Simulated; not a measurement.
## Random alloy of the tetragonal HfO2 with Si on Hf sites line, x = 0.1562 (96 atoms): a reference run and its variants

The cell holds 96 atoms: 27 Hf, 5 Si and 64 O. Its edges and angles: a = 10.043 Å, b = 10.043 Å, c = 10.346 Å, α = 90.0°, β = 90.0°, γ = 90.0°. It derives from HfO2 (tetragonal HfO2 with Si on Hf sites) and SiO2, repeated 2×2×2. Tetragonal HfO2 with Si on Hf sites: 96 atoms, 5 of 32 Hf sites given to Si at random, cell and internal coordinates interpolated linearly between the end members (Vegard's rule); not relaxed, displaced by a Gaussian of 0.02 Å. Lattice constants are starting values near those of PBE.

Geometry: as built.

Reference run: Kohn-Sham DFT, PBE, PAW (set soft_2), plane waves, cutoff 420 eV, Γ point, fixed occupations.

```
r.m.s. force component                           : 0.872 eV/Å
pressure                                         : 2.373 GPa
gap (highest filled to lowest empty level) : 2.207 eV
SCF cycles                                       : 10
time                                             : 43 s on 4 threads of AMD EPYC 7B13 (Zen 3), shared host
```

Variants, in no order:
A. scf.convergence.dr2_threshold = 1e-05, scf.lower_state_search = "standard" and scf.mixing.preconditioner = "kerker"
B. functional r2SCAN (500 eV)
C. functional PBEsol

Q: Order the variants from the smallest to the largest r.m.s. change of the forces.

A, C, B.

```tsv
variant	Δ force, r.m.s. (meV/Å)	share of r.m.s. force (%)
A. scf.convergence.dr2_threshold = 1e-05, scf.lower_state_search = "standard" and scf.mixing.preconditioner = "kerker"	0.244	0.028
C. functional PBEsol	44.9	5.14
B. functional r2SCAN (500 eV)	70.4	8.07
```

[Logs are printed without paths, hosts, clocks, repeated set-up lines and the standing remarks that a program may print on its own settings, such as how far it seeks lower states.]

[Hosts, paths, dates, database ids (printed as entryN), source tags and the programs' standing remarks are cut or masked in the printed files.]
